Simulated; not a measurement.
# λ, α²F and ρ(T) of Hf (P6_3/mmc), part 2 of 4

The plan: relax Hf (P6_3/mmc), check its phonons, and, if the lattice is stable, compute its Eliashberg function and ρ(T).

DFT PBE, scalar-relativistic, plane waves, PAW.

So far. Step 3 (Relaxing cell and atoms): The largest force is now zero by symmetry and the largest stress component 0.024 GPa. Step 4 (Tight relaxation): The largest force is now zero by symmetry and the largest stress component 0.0067 GPa, small enough for phonons. The relaxed cell has a = 3.204, c = 5.073 Å (conventional setting).

## (5) Phonons: q 2×2×2, k 6×6×4

Before any scattering is computed, the phonons show whether the structure is a minimum.

input.yaml

```yaml
crystal:
  lattice:
    - [3.2043704354, 0.0, 0.0]
    - [-1.6021852177, 2.7750662002, 0.0]
    - [0.0, 0.0, 5.0726244145]
  atoms:
    - { symbol: Hf, position: [0.3333333333, 0.6666666667, 0.25] }
    - { symbol: Hf, position: [0.6666666667, 0.3333333333, 0.75] }
kpoints:
  mp_grid: { grid: [6, 6, 4] }
hamiltonian:
  xc: pbe
scf:
  occupations: { method: methfessel_paxton, width: 0.2 }
output:
  eigenvalues: true
phonons:
  method: dfpt
  qmesh: [2, 2, 2]
  temperatures: { t_max: 1000, t_step: 50 }
  qpath:
    path:
      - [[0.0, 0.0, 0.0], [0.5, 0.0, 0.0], [0.33333333, 0.33333333, 0.0], [0.0, 0.0, 0.0], [0.0, 0.0, 0.5], [0.5, 0.0, 0.5], [0.33333333, 0.33333333, 0.5], [0.0, 0.0, 0.5]]
      - [[0.5, 0.0, 0.5], [0.5, 0.0, 0.0]]
      - [[0.33333333, 0.33333333, 0.5], [0.33333333, 0.33333333, 0.0]]
    npoints: 10
```

The run is started by

```sh
dft run input.yaml --threads 4 --pin off --max-ram 10240MiB --backend cpu --events-out ev --progress --plain --runs-dir out
```

Numbers of over 12 decimals in the logs are rounded to 6 here.

Log:

```text
[...]
Crystal: 2 atoms, lattice volume = 45.108 Å³
Basis set: ecut = 420 eV, 881 PW (Γ), exchange–correlation on 48×48×72 points (8 copies of the dense FFT grid, shifted against one another)
Bands: 32, of which v1, the nominal top of the filled ones, is band 26 counted from 1 (25 counted from 0)
Symmetry: 24 space group operations
k-points: 21 of 144
[...]
SCF iter   1: F=—  HF=-31442.698934 eV  |F-HF|=—  |Δ(HF+E_count)|=         —  Δρ=3.19e-3  dr2=2.57e-3  ethr=1.77e-3  ⟨swp⟩=4.2  Hψ=2155  notcnv=0
[...]
SCF iter   9: F=-31442.699424 eV  HF=-31442.699424 eV  |F-HF|=1.82e-11  |Δ(HF+E_count)|=  6.91e-11  S|Δr|=    0.00e0  Δρ=1.65e-7  dr2=9.15e-12  ethr=1.00e-12  ⟨swp⟩=7.2  Hψ=4182  notcnv=0
SCF 1 converged in 9 iterations: F = -31442.699424 eV  dr2 = 9.15e-12
[...]
NSCF: frozen V_eff on 21 k-points
[...]
DFPT response loops at q = (0, 0, 0) (fractional): preconditioner auto → Kerker (q_TF=auto, 2.794 Å⁻¹) (partly filled bands, converged f_vac=0.000); β = 1.00, the filter's whole step (`scf.mixing.beta` (0.50) is not read by the response loops under this deck's `scf.mixing.preconditioner`; to damp them name `kerker` or `kerker_dos`, under which they read `scf.mixing.beta`, and type it under 1.00, their step now; both keys bind the ground state too); Broyden in place of MSR1
[...]
SCF converged after 9 iterations
Stability not checked: this state was not tested for a lower state beside it, because cold or Methfessel-Paxton smearing, or corrected tetrahedra, fill the levels in a way that the test cannot read (fill_not_monotonic; see scf.lower_state_search)
Free energy (F): -31442.699424 eV
[...]
Internal energy: -31442.691169 eV  (E = F + TS)
E sigma→0 (E₀):  -31442.697360 eV
Entropy (-TS):   -0.008255 eV (-4.127 meV/atom)
Fermi energy:    19.781010 eV
[...]
--- Band table (eV; the first three rows and the last of 21) ---
  k-point 0: bands = [... 22 lower, 12.3788, 16.0367, 20.3336, 20.8959, 20.8959, 21.1726, 21.7074, 21.7074, ... 2 higher]
  k-point 1: bands = [... 22 lower, 12.9330, 15.6677, 19.7962, 20.6990, 20.6990, 20.7130, 21.3145, 21.3145, ... 2 higher]
  k-point 2: bands = [... 22 lower, 14.3368, 14.3368, 19.8785, 19.8785, 20.7871, 20.7871, 20.7871, 20.7871, ... 2 higher]
  k-point 20: bands = [... 22 lower, 17.9902, 17.9902, 18.2756, 18.2756, 19.5163, 19.5163, 22.2339, 22.2339, ... 2 higher]
--- Phonons (Γ-DFPT): 2 representative perturbations + reference (Σ response iterations 6) ---
  ASR residual: 4.731e-5 → 0.000e0 eV/Å²; symmetrization residual: 8.374e-11 eV/Å²
  ASR residual per site (eV/Å²): 4.73e-5 4.73e-5
  Γ frequencies (cm⁻¹): 0.00 0.00 0.00 75.87 75.87 113.75
--- Phonons (arbitrary-q DFPT): 4 irreducible q on the 2×2×2 mesh ---
  q = [0.0000, 0.0000, 0.0000] (star 1, of the zone-centre solve; hermiticity 4.41e-13, symmetrization 1.97e-11): -0.00 0.00 0.00 75.87 75.87 113.75
  q = [0.0000, 0.0000, -0.5000] (star 1, 2 solved perturbations in 60 linear systems a pass and spin channel, the states on 39 of 144 k-point pairs; hermiticity 6.11e-12, symmetrization 2.96e-12): 53.32 53.32 53.32 53.32 103.18 103.18
  q = [0.0000, -0.5000, 0.0000] (star 3, 3 solved perturbations on 39 of 144 k-point pairs; hermiticity 3.97e-13, symmetrization 3.37e-13): 55.38 71.60 116.74 119.46 127.23 129.39
[...]
sum rule: each row above includes the acoustic sum rule's correction from the zone centre's row sums; it moved no ω² by more than (0.27 cm⁻¹)²
  mesh force constants: q→R imaginary residual 1.42e-17; ASR residual 4.731e-5 → 0.000e0 eV/Å²; symmetrization residual 9.770e-15 eV/Å²
  interpolated dispersion: 93 rows × 6 modes
  density of states and harmonic sums: on the 22×22×12 q-mesh, interpolated from the force constants of a 2×2×2 supercell (no non-analytic term)
  largest difference from the sums on the solved wave vectors: F 8.15e-2 eV, S 1.14e-4 and C_V 3.23e-5 eV/K
  zero-point energy: 0.036844 eV/cell   skipped modes (ω ≤ 0): 3   left out of the sums: 8.61e-5 of the cell's modes: C_V's classical limit lies that fraction below 3 k_B per atom; for a crystal, a wire or a layer, F and S can be off by more, and a phonons.interpolated_qmesh denser along its periods is the remedy for the sampling
```

Elapsed: 16 s, on 4 threads of Arm Neoverse V2, shared host; peak memory 0.54 GiB.

In the SCF lines HF is the Harris–Foulkes energy and dr2 the Hartree energy of the density residual, in eV; the loop may stop once dr2 is under the threshold and the program's other checks hold. Hψ counts applications of the Hamiltonian.

This step gave:

| Quantity | Value |
| --- | --- |
| zero point energy | 0.03684 eV/cell |
| share of imaginary modes in the plain interpolation between solved wavevectors | 0 |
| highest frequency, solved or plainly interpolated | 150 cm⁻¹ |
| Debye temperature (second moment) | 191 K |

Solved on the 2×2×2 mesh alone; all other wavevectors are interpolated. The phonon branches at the labelled points (cm⁻¹):

```csv
point,branch 1,branch 2,branch 3,branch 4,branch 5,branch 6
Γ,0,0,0,76,76,114
halfway,39,46,84,99,111,118
M,55,72,117,120,127,129
halfway,75,82,114,118,123,131
K,97,100,100,117,117,133
halfway,54,55,86,108,115,118
Γ,0,0,0,76,76,114
halfway,29,29,63,70,70,115
A,53,53,53,53,103,103
halfway,78,78,79,79,128,128
L,97,97,97,97,149,149
halfway,91,91,109,109,149,149
H,91,91,116,116,150,150
halfway,78,78,89,89,133,133
A,53,53,53,53,103,103
jump to L,97,97,97,97,149,149
halfway,71,86,108,112,135,144
M,55,72,117,120,127,129
jump to H,91,91,116,116,150,150
halfway,94,94,103,128,136,136
K,97,100,100,117,117,133
```

The phonon branches as a text plot (rows in cm⁻¹):

```
    147 |                                *********       **  *
    141 |                               *         *      *    *
    134 |          ****                *           *      **   **
    128 |      ****    *              *                    ** **
    122 |    *******  ****                          *       **
    116 |****  ******** **********   *        ***    *     **   *
    109 |     *    ** **  *       * *       **   *    *  **  *
    103 |   **       *  *          *       *           ***    *
     97 |    *       *   ***      *       *       *            **
     91 |  **       * *    *            ** ******* *     *   **
     84 | **       *   *    *    *     *          *      **
     78 |**       *     *    **       *            **      *
     72 |       ***     * *    **                   **    * *
     66 |   *  *         *      **   *               *
     59 |     *  *         *      * *                 *    *
     53 |  * * **                  *                   **   *
     47 |    **           *       *
     41 |   *             * *    *
     34 | * *              *
     28 |  *                   **
     22 | **                **
     16 |**
      9 |*                   * *
      3 |                     *
         Γ      M    K        Γ   A       L    H       A|L M|H  K
```

Lowest modes at the softest wavevector of the mesh. Modes at q = (0.000, 0.000, 0.500):

| mode | frequency (cm⁻¹) |
| --- | --- |
| 1 | 53.3 |
| 2 | 53.3 |
| 3 | 53.3 |
| 4 | 53.3 |
| 5 | 103.2 |
| 6 | 103.2 |

Displacements in mode 2 (53.3 cm⁻¹), the largest set to 1, in the home cell (x, y, z of the real part, then of the imaginary part):
```
Hf1  0.03  0.11  0.00  0.02 -0.23  0.00
Hf2 -0.43 -1.00  0.00  0.07 -0.05  0.00
```

Displacements in mode 5 (103.2 cm⁻¹), the largest set to 1, in the home cell:
```
Hf1  0.00  0.00  1.00
Hf2  0.00  0.00 -0.80
```

Among the solved wavevectors the lowest mode, translations apart, is 53.3 cm⁻¹, so these are real on this k mesh.

## (6) Resistivity: q 2×2×2, k 6×6×4, scattering 12×12×8

The cheapest meshes give a first estimate and the cost of a run.

Edit input.yaml of step 5 so:

```diff
@@ -26 +26,6 @@
     npoints: 10
+  electrical_resistivity:
+    mesh: [12, 12, 8]
+    temperatures: [20.0, 50.0, 80.0, 100.0, 150.0, 200.0, 273.0, 300.0, 400.0, 500.0, 600.0, 800.0]
+  superconductivity: { mesh: [12, 12, 8], eliashberg_equations: false }
+  electron_occupations: "off"
```

Log:

```text
[...]
Crystal: 2 atoms, lattice volume = 45.108 Å³
Basis set: ecut = 420 eV, 881 PW (Γ), exchange–correlation on 48×48×72 points (8 copies of the dense FFT grid, shifted against one another)
Bands: 32, of which v1, the nominal top of the filled ones, is band 26 counted from 1 (25 counted from 0)
Symmetry: 24 space group operations
k-points: 21 of 144
[...]
SCF iter   1: F=—  HF=-31442.698934 eV  |F-HF|=—  |Δ(HF+E_count)|=         —  Δρ=3.19e-3  dr2=2.57e-3  ethr=1.77e-3  ⟨swp⟩=4.2  Hψ=2155  notcnv=0
[...]
SCF iter   9: F=-31442.699424 eV  HF=-31442.699424 eV  |F-HF|=1.82e-11  |Δ(HF+E_count)|=  6.91e-11  S|Δr|=    0.00e0  Δρ=1.65e-7  dr2=9.15e-12  ethr=1.00e-12  ⟨swp⟩=7.2  Hψ=4182  notcnv=0
SCF 1 converged in 9 iterations: F = -31442.699424 eV  dr2 = 9.15e-12
[...]
SCF iter   1: F=—  HF=-31442.698934 eV  |F-HF|=—  |Δ(HF+E_count)|=         —  Δρ=3.19e-3  dr2=2.57e-3  ethr=1.77e-3  ⟨swp⟩=4.2  Hψ=2155  notcnv=0
[...]
SCF iter   9: F=-31442.699424 eV  HF=-31442.699424 eV  |F-HF|=3.64e-12  |Δ(HF+E_count)|=  6.91e-11  S|Δr|=    0.00e0  Δρ=1.65e-7  dr2=9.13e-12  ethr=1.00e-12  ⟨swp⟩=3.4  Hψ=2717  notcnv=0
SCF 2 converged in 9 iterations: F = -31442.699424 eV  dr2 = 9.13e-12
[...]
SCF converged after 9 iterations
[...]
Free energy (F): -31442.699424 eV
[...]
Internal energy: -31442.691169 eV  (E = F + TS)
E sigma→0 (E₀):  -31442.697360 eV
Entropy (-TS):   -0.008255 eV (-4.127 meV/atom)
Fermi energy:    19.781010 eV
[...]
--- Band table (eV; the first three rows and the last of 21) ---
  k-point 0: bands = [... 22 lower, 12.3788, 16.0367, 20.3336, 20.8959, 20.8959, 21.1726, 21.7074, 21.7074, ... 2 higher]
  k-point 1: bands = [... 22 lower, 12.9330, 15.6677, 19.7962, 20.6990, 20.6990, 20.7130, 21.3145, 21.3145, ... 2 higher]
  k-point 2: bands = [... 22 lower, 14.3368, 14.3368, 19.8785, 19.8785, 20.7871, 20.7871, 20.7871, 20.7871, ... 2 higher]
  k-point 20: bands = [... 22 lower, 17.9902, 17.9902, 18.2756, 18.2756, 19.5163, 19.5163, 22.2339, 22.2339, ... 2 higher]
[...]
ASR residual: 4.999e-5 → 0.000e0 eV/Å²; symmetrization residual: 8.374e-11 eV/Å²
  ASR residual per site (eV/Å²): 5.00e-5 5.00e-5
  Γ frequencies (cm⁻¹): 0.00 0.00 0.00 75.87 75.87 113.75
--- Phonons (arbitrary-q DFPT): 4 irreducible q on the 2×2×2 mesh ---
[...]
interpolated dispersion: 93 rows × 6 modes
[...]
--- Electrical resistivity: potentials and phonons of a 2×2×2 supercell ---
  scattering by harmonic phonons alone, with no dipole-dipole term; scattering by other electrons, impurities, surfaces and spin disorder is left out, and so is spin–orbit coupling
  the resistivity is that of a variational response, whose dependence on the energy is improved iteratively
  at the Fermi level of each mesh (of a tensor a third of its trace):
           mesh   spin    states/(eV spin)  plasma energy (eV)         λ      λ_tr    ħω_log (meV)
        12×12×8                     0.6943              4.1735    0.3894    0.4121          10.590
          6×6×4                     0.7737              4.1264    0.4467    0.4785          10.530
  resistivity on the deck's mesh, µΩ·cm:
     T (K)       trace/3  mesh converged            xx            yy            zz    lowest order   relaxation time
     20.00     1.2807e-1              no     1.2936e-1     1.2936e-1     1.2549e-1       2.0929e-1         1.6056e-1
     50.00      2.3557e0              no      2.3818e0      2.3818e0      2.3033e0        2.7040e0          2.3455e0
     80.00      5.7069e0              no      5.7499e0      5.7499e0      5.6207e0        5.9901e0          5.5360e0
    100.00      7.8970e0              no      7.9464e0      7.9464e0      7.7981e0        8.1512e0          7.6272e0
    150.00      1.3121e1              no      1.3183e1      1.3183e1      1.2997e1        1.3398e1          1.2632e1
    200.00      1.8186e1              no      1.8259e1      1.8259e1      1.8042e1        1.8553e1          1.7494e1
    273.00      2.5527e1              no      2.5610e1      2.5610e1      2.5363e1        2.6100e1          2.4544e1
    300.00      2.8248e1              no      2.8332e1      2.8332e1      2.8081e1        2.8923e1          2.7157e1
    400.00      3.8406e1              no      3.8484e1      3.8484e1      3.8249e1        3.9641e1          3.6914e1
    500.00      4.8747e1              no      4.8800e1      4.8800e1      4.8641e1        5.0926e1          4.6839e1
    600.00      5.9308e1              no      5.9310e1      5.9310e1      5.9302e1        6.2963e1          5.6966e1
    800.00      8.1117e1              no      8.0929e1      8.0929e1      8.1495e1        8.9530e1          7.7842e1
  mean free path at 20 K (of a tensor a third of its trace): 1342 nm by what each carries, 1076 by the Fermi surface alone
  Hall coefficient in a weak field at 20 K (a third of the trace): 1.049e-10 m³/C (as a tensor it moves by 30.7 % between the two finest meshes); by each state's relaxation time: 5.029e-11 m³/C; by a constant relaxation time: -1.440e-10 m³/C
[...]
the resistivity times a path that all electrons share, by the Fermi surface of the deck's mesh alone (a third of the trace): 1.379e-15 Ω·m²
  not converged in the mesh (λ; λ_tr; the resistivity at 20 K by 38.28 %; the resistivity at 50 K by 46.76 %; the resistivity at 80 K by 46.68 %; the resistivity at 100 K by 46.35 %; the resistivity at 150 K by 45.27 %; the resistivity at 200 K by 44.05 %; the resistivity at 273 K by 42.27 %; the resistivity at 300 K by 41.62 %; the resistivity at 400 K by 39.38 %; the resistivity at 500 K by 37.26 %; the resistivity [...]
  vibrations of 8 cells: unjudged by the run; compare a larger repeat
  the changes of the potential over all sites missed a rigid shift's by 0.00 % (the site terms' by 0.02 %)
  between the force constants' wavevectors the phonons are obtained by Fourier interpolation alone: phonons.electron_occupations is off
--- Superconductivity: potentials and phonons of a 2×2×2 supercell ---
  pairing by harmonic phonons, in the closed forms alone; spin fluctuations are left out, and so is spin–orbit coupling
           mesh         λ    ħω_log (meV)  μ* declared at (meV)
        12×12×8    0.3894          10.590               12.036
          6×6×4    0.4467          10.530               11.793
  λ by the species' shares of the modes' patterns: Hf 0.3894
  transition temperature on the deck's mesh (K), isotropic and anisotropic, restricted to the Fermi surface (FSR) and over the full bandwidth (FBW), and the last with the density of states resolved in a narrower window:
        μ*   McMillan   Allen–Dynes      iso. FSR      iso. FBW    aniso. FSR    aniso. FBW  narrow window
      0.08      0.703         0.714             -             -             -             -              -
      0.10      0.441         0.447             -             -             -             -              -
      0.12      0.251         0.255             -             -             -             -              -
      0.13      0.181         0.183             -             -             -             -              -
      0.14      0.126         0.127             -             -             -             -              -
      0.16      0.053         0.053             -             -             -             -              -
      0.20      0.004         0.004             -             -             -             -              -
  not judged without the Eliashberg equations: between neighbouring meshes, the two finest first, λ moves by 14.71 %
  vibrations of 8 cells: unjudged by the run; compare a larger repeat
[...]
```

The job ended after 53 s (4 threads; peak memory 0.82 GiB; 3.2 min of CPU time).

Numbers from this step:

```
resistivity at 300 K                 : 28.25 μΩ cm, mean of the axes
coupling constant λ                  : 0.3894
density of states at the Fermi level : 0.6943 states/eV a spin and cell
log mean phonon energy ħω_log        : 10.59 meV
transport coupling constant λ_tr     : 0.4126, 0.4126, 0.4109 (xx, yy, zz)
Drude plasma energy                  : 4.165, 4.165, 4.19 eV (xx, yy, zz)
resistivity times mean free path     : 14.55, 14.55, 12.29 × 10⁻¹⁶ Ω m² (xx, yy, zz)
second-moment phonon energy ħω₂      : 12.04 meV
coupling λ by branch                 : 0.0981, 0.0695, 0.0586, 0.0488, 0.0516, 0.0627 (branches by rank of frequency)
```

The Eliashberg function α²F has structure finer than the step of the table below, so its rows give means over 0.5 meV, whole bins alone (the curve runs from 0.072 to 18.5 meV). Peaks (meV: height): α²F 11.22: 0.293, 12.81: 0.241, 14.40: 0.406, 16.29: 0.268; α²F tr 11.22: 0.381, 12.81: 0.267, 14.40: 0.388, 16.29: 0.257.

Table of Eliashberg function α²F by phonon energy; means over each step:

```
phonon energy (meV)      α²F   α²F tr
                0.5   9.9e-6        0
                1.0   2.1e-4   4.9e-5
                1.5  0.00105   3.1e-4
                2.0  0.00374  0.00116
                2.5  0.00686  0.00236
                3.0  0.00946  0.00382
                3.5   0.0122  0.00601
                4.0   0.0157  0.00905
                4.5   0.0199   0.0135
                5.0   0.0241   0.0189
                5.5   0.0298   0.0271
                6.0   0.0378   0.0392
                6.5   0.0482   0.0554
                7.0   0.0657   0.0776
                7.5   0.0822   0.0958
                8.0   0.0914    0.106
                8.5    0.108    0.124
                9.0    0.136    0.151
                9.5    0.180    0.179
               10.0    0.206    0.210
               10.5    0.230    0.256
               11.0    0.269    0.331
               11.5    0.230    0.292
               12.0    0.118    0.146
               12.5    0.158    0.184
               13.0    0.216    0.240
               13.5    0.197    0.217
               14.0    0.219    0.226
               14.5    0.373    0.363
               15.0    0.267    0.268
               15.5    0.237    0.230
               16.0    0.194    0.194
               16.5    0.207    0.205
               17.0    0.153    0.163
               17.5    0.142    0.158
               18.0    0.123    0.147
```

By its own test the run is not converged in the mesh. λ = 0.389 and 28.2 μΩ cm at 300 K. The run's own test puts 42 % between its two finest meshes on the component of the resistivity at 300 K that moves most, so it is not converged. By the run's own test λ moves by 15 % between its two finest scattering meshes.

(Part 2 of 4 ends here.)

[Logs are printed without paths, hosts, clocks, repeated set-up lines and the standing remarks that a program may print on its own settings, such as how far it seeks lower states.]

[Hosts, paths, dates, database ids (printed as entryN), source tags and the programs' standing remarks are cut or masked in the printed files.]
